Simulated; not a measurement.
# What other settings do to the phonons of PbO (model cell, started as layered BN type), part 3 of 3

Wanted: the effect of changed and faulty phonon settings on PbO (model cell, started as layered BN type).

DFT PBEsol, scalar-relativistic, plane waves, PAW; PAW set soft_1.

So far, highest frequency on the path or at a solved wavevector (cm⁻¹): step 3 (phonons on a q mesh) 356.

The structure was built from a prototype and need not be the compound's stable phase.

## (6) Test: response accuracy high

The change under test: response accuracy high. The key sets when the response loops end. Against the base run the input also has a 2×2×2 q mesh, its own field response in place of the typed tensors and a 10×10×4 k mesh.

Contents of input.yaml:

```yaml
crystal:
  lattice:
    - [4.2392552545, 2.9652e-06, 0.0]
    - [-2.1196301952, 3.671301261, 0.0]
    - [0.0, 0.0, 5.2432298645]
  atoms:
    - { symbol: Pb, position: [0.3333333333, 0.6666666667, 0.25] }
    - { symbol: Pb, position: [0.6666666667, 0.3333333333, 0.75] }
    - { symbol: O, position: [0.6666666667, 0.3333333333, 0.25] }
    - { symbol: O, position: [0.3333333333, 0.6666666667, 0.75] }
kpoints:
  mp_grid: { grid: [10, 10, 4] }
hamiltonian:
  xc: pbesol
  pseudopotentials: { kind: paw, paw: { folder: soft_1 }, xc_functional: pbe }
scf:
  occupations: { method: fixed }
output:
  eigenvalues: true
phonons:
  method: dfpt
  dielectric: true
  rigid_motions: translations
  qmesh: [2, 2, 2]
  temperatures: { t_max: 1000, t_step: 50 }
  qpath:
    path:
      - [[0.0, 0.0, 0.0], [0.5, 0.0, 0.0], [0.33333333, 0.33333333, 0.0], [0.0, 0.0, 0.0], [0.0, 0.0, 0.5], [0.5, 0.0, 0.5], [0.33333333, 0.33333333, 0.5], [0.0, 0.0, 0.5]]
      - [[0.5, 0.0, 0.5], [0.5, 0.0, 0.0]]
      - [[0.33333333, 0.33333333, 0.5], [0.33333333, 0.33333333, 0.0]]
    npoints: 10
  response_accuracy: high
```

Run with:

```console
> dft run input.yaml --threads 4 --pin off --max-ram 10240MiB --backend cpu --events-out ev --progress --plain --runs-dir out
```

Numbers of over 12 decimals in the logs are rounded to 6 here.

The program printed:

```text
[...]
Crystal: 4 atoms, lattice volume = 81.603 Å³
Basis set: ecut = 420 eV, 1595 PW (Γ), exchange–correlation on 60×60×72 points (8 copies of the dense FFT grid, shifted against one another)
Bands: 24, of which v1, the nominal top of the filled ones, is band 20 counted from 1 (19 counted from 0)
Symmetry: 24 space group operations
k-points: 117 of 400 (irreducible under 2 space group operations, time reversal used)
[...]
SCF iter   1: F=—  HF=-24634.821778 eV  |F-HF|=—  |Δ(HF+E_count)|=         —  Δρ=3.20e-2  dr2=1.34e0  ethr=3.10e-3  ⟨swp⟩=5.0  Hψ=10696  notcnv=0  defer=207
[...]
SCF iter  10: F=-24634.543039 eV  HF=-24634.543039 eV  |F-HF|=5.46e-11  |Δ(HF+E_count)|=   1.13e-9  Δρ=1.81e-7  dr2=1.94e-11  ethr=1.00e-12  ⟨swp⟩=9.4  Hψ=18845  notcnv=0
SCF 1 converged in 10 iterations: F = -24634.543039 eV  dr2 = 1.94e-11
[...]
Bands: 21, of which v1, the nominal top of the filled ones, is band 20 counted from 1 (19 counted from 0)
k-points: 168 of 1152 (irreducible under 8 space group operations)
[...]
Eigensolver: Dense (168 Hₖ)
SCF iter   1: F=—  HF=-24634.547665 eV  |F-HF|=—  |Δ(HF+E_count)|=         —  Δρ=6.64e-4  dr2=2.02e-4  ethr=1.00e-1
[...]
SCF iter   5: F=-24634.547618 eV  HF=-24634.547618 eV  |F-HF|=1.08e-8  |Δ(HF+E_count)|=   3.57e-8  Δρ=3.02e-6  dr2=1.46e-8  ethr=8.33e-10
SCF 1 converged in 5 iterations: F = -24634.547618 eV  dr2 = 1.46e-8
[...]
SCF converged after 10 iterations
Free energy (F): -24634.543039 eV
[...]
Internal energy: -24634.543039 eV  (E = F + TS)
E sigma→0 (E₀):  -24634.543039 eV
Fermi energy:    8.737811 eV
[...]
--- Band table (eV; the first three rows and the last of 117) ---
  k-point 0: bands = [... 16 lower, 5.2983, 6.1487, 6.1715, 6.1715, 12.6429, 12.9015, 12.9015, 13.5961]
  k-point 1: bands = [... 16 lower, 5.4514, 6.0766, 6.0766, 6.7762, 12.1418, 12.8075, 12.8075, 13.2931]
  k-point 2: bands = [... 16 lower, 5.7929, 5.7929, 7.2589, 7.2589, 11.9917, 11.9917, 12.8660, 12.8660]
  k-point 116: bands = [... 16 lower, 5.3104, 6.0626, 7.8001, 7.9867, 10.7140, 11.1186, 12.5654, 13.4012]
[...]
ASR residual: 6.886e-5 → 0.000e0 eV/Å²; symmetrization residual: 1.266e-4 eV/Å²
  ASR residual per site (eV/Å²): 6.44e-5 6.44e-5 6.89e-5 6.89e-5
[...]
ε∞ (high-frequency dielectric tensor):
        8.268638     0.000000     0.000000
        0.000000     8.268638    -0.000000
        0.000000    -0.000000    10.653051
[...]
Born effective charges Z* (e; rows j = field, columns β = displacement):
    site 0:
         2.41569    0.00000    0.00000
         0.00000    2.41569   -0.00000
         0.00000   -0.00000    3.59154
    site 1:
         2.41569   -0.00000    0.00000
         0.00000    2.41569   -0.00000
         0.00000   -0.00000    3.59154
    site 2:
        -2.41569   -0.00000   -0.00000
        -0.00000   -2.41569    0.00000
        -0.00000    0.00000   -3.59154
    site 3:
        -2.41569   -0.00000   -0.00000
        -0.00000   -2.41569    0.00000
        -0.00000    0.00000   -3.59154
  Z* charge neutrality: 5.353e-2 e pre-enforcement
  solved inside a basis spanned on kpoints, on 12×12×8 k-points: ε∞ is read to err by 5.0e-2, Z* by 5.0e-2 e (field_mesh: kpoints solves on kpoints); Z* is corrected for what the basis lacks
  optical modes at Γ without the LO–TO term, one row a degenerate level:
      ω (cm⁻¹)  modes    IR ((D/Å)²/amu)
       -205.01      1             0.0000
       -127.47      1            40.0740
         57.94      2             0.0000
        102.21      1             0.0000
        217.87      2             0.0000
        247.42      2            36.2587
  optical modes at Γ + LO–TO along q̂ = [1.0000, 0.0000, 0.0000]:
      ω (cm⁻¹)  modes    IR ((D/Å)²/amu)
       -205.01      1             0.0000
       -127.47      1            40.0740
         57.94      2             0.0000
        102.21      1             0.0000
        217.87      2             0.0000
        247.42      1            18.1294
        344.27      1            18.1294
  optical modes at Γ + LO–TO along q̂ = [0.0000, 1.0000, 0.0000]:
      ω (cm⁻¹)  modes    IR ((D/Å)²/amu)
       -205.01      1             0.0000
       -127.47      1            40.0740
         57.94      2             0.0000
        102.21      1             0.0000
        217.87      2             0.0000
        247.42      1            18.1294
        344.27      1            18.1294
  optical modes at Γ + LO–TO along q̂ = [0.0000, 0.0000, 1.0000]:
      ω (cm⁻¹)  modes    IR ((D/Å)²/amu)
       -205.01      1             0.0000
         57.94      2             0.0000
        102.21      1             0.0000
        217.87      2             0.0000
        247.42      2            36.2587
        286.48      1            40.0740
--- Phonons (arbitrary-q DFPT): 4 irreducible q on the 2×2×2 mesh ---
[...]
interpolated dispersion: 94 rows × 12 modes
[...]
```

It took 3.6 min on 4 threads of Arm Neoverse V1, shared host; peak memory 1.3 GiB.

Numbers from this step:

| Quantity | Value |
| --- | --- |
| gap on the k-mesh | 1.278 eV |
| sum-rule residual before enforcement | 6.89e-5 eV/Å² |
| miss of the charge sum rule | 0.05353 e |
| estimated error of the dielectric tensor | 0.04974 |
| estimated error of the Born charges | 0.05030 e |
| highest frequency on the path or at a solved wavevector | 345.0 cm⁻¹ |
| highest optical mode at the zone centre (no LO-TO term) | 247.4 cm⁻¹ |
| lowest optical zone-centre mode | -205.0 cm⁻¹ |
| mean high-frequency dielectric constant | 9.063 |
| top of the zone-centre spectrum with the field | 344.3 cm⁻¹ |

Frequencies (cm⁻¹) solved at each irreducible wavevector; negative means imaginary. Frequencies by wavevector, by row:

```csv
q in reciprocal lattice units,star,mode 1,mode 2,mode 3,mode 4,mode 10,mode 11,mode 12
0 0 0,1,-205,-127.5,0,0,217.9,247.4,247.4
0 0 -0.5,1,44.9,44.9,44.9,44.9,246.4,292.8,292.8
0 -0.5 0,3,-179.3,-117.1,-116.2,-24.3,130,282.7,302.6
0 -0.5 -0.5,3,-15.5,-15.5,46.1,46.1,232.2,345,345
```

Without the LO-TO term. Patterns of degenerate modes are one choice out of their space. The modes at Γ (shares of kinetic energy by element, %) (negative means imaginary):

```csv
mode,frequency (cm⁻¹),symmetry,Pb %,O %
1,-205.0,B1g,3,97
2,-127.5,A2u,7,93
3,0.0,acoustic,93,7
4,0.0,acoustic,93,7
5,0.0,acoustic,93,7
6,57.9,E2g,90,10
7,57.9,E2g,90,10
8,102.2,B1g,97,3
9,217.9,E2g,10,90
10,217.9,E2g,10,90
11,247.4,E1u,7,93
12,247.4,E1u,7,93
```

With response accuracy high the modes at Γ move by less than 0.1 cm⁻¹.

The log warns of the k mesh: “the force constants stand on the 10×10×4 k-mesh, whose period is 9.54 times the interband length at k = (0.3000, 0.3000, -0.5000), direct gap 1.278 eV, under 14: take them and everything formed from them as unconverged”.

## (7) Results

```json
{
 "highest optical mode at the zone centre (no LO-TO term), base": "247 cm⁻¹",
 "lowest optical zone-centre mode, base": "-205 cm⁻¹",
 "highest optical mode at the zone centre (no LO-TO term), a typed displacement of 0.08 Å": "247 cm⁻¹",
 "lowest optical zone-centre mode, a typed displacement of 0.08 Å": "-205 cm⁻¹",
 "highest optical mode at the zone centre (no LO-TO term), response accuracy high": "247 cm⁻¹",
 "lowest optical zone-centre mode, response accuracy high": "-205 cm⁻¹"
}
```

What this shows: Of the tests that ran, the largest move (215.5 cm⁻¹) comes with a smaller cell. With a smaller cell the modes at Γ move by up to 215.5 cm⁻¹, and the result is not to be trusted. With finite displacements and a typed displacement of 0.08 Å in place of linear response, the modes at Γ move by up to 0.1 cm⁻¹. The program judged the typed step too long and went on with 0.02 Å, as its log says. With response accuracy high the modes at Γ move by less than 0.1 cm⁻¹. The base run itself has imaginary modes: it ran to its end, but the structure is not a minimum. With the field response the log warns that the k mesh is coarse for the force constants too, so the frequencies may not be converged. The program warns that the interpolation holds no quadrupole term, so branches close to Γ can be off in this crystal. Spin-orbit coupling is left out, which can matter for the heavy elements here. The PAW files were made for PBE and serve the other functionals too. The starting cell was built on a prototype and not taken from a measurement, so the phase need not exist. These are harmonic frequencies at zero temperature: anharmonic shifts, linewidths and thermal expansion are left out.

[Logs are printed without paths, hosts, clocks, repeated set-up lines and the standing remarks that a program may print on its own settings, such as how far it seeks lower states.]

[Hosts, paths, dates, database ids (printed as entryN), source tags and the programs' standing remarks are cut or masked in the printed files.]
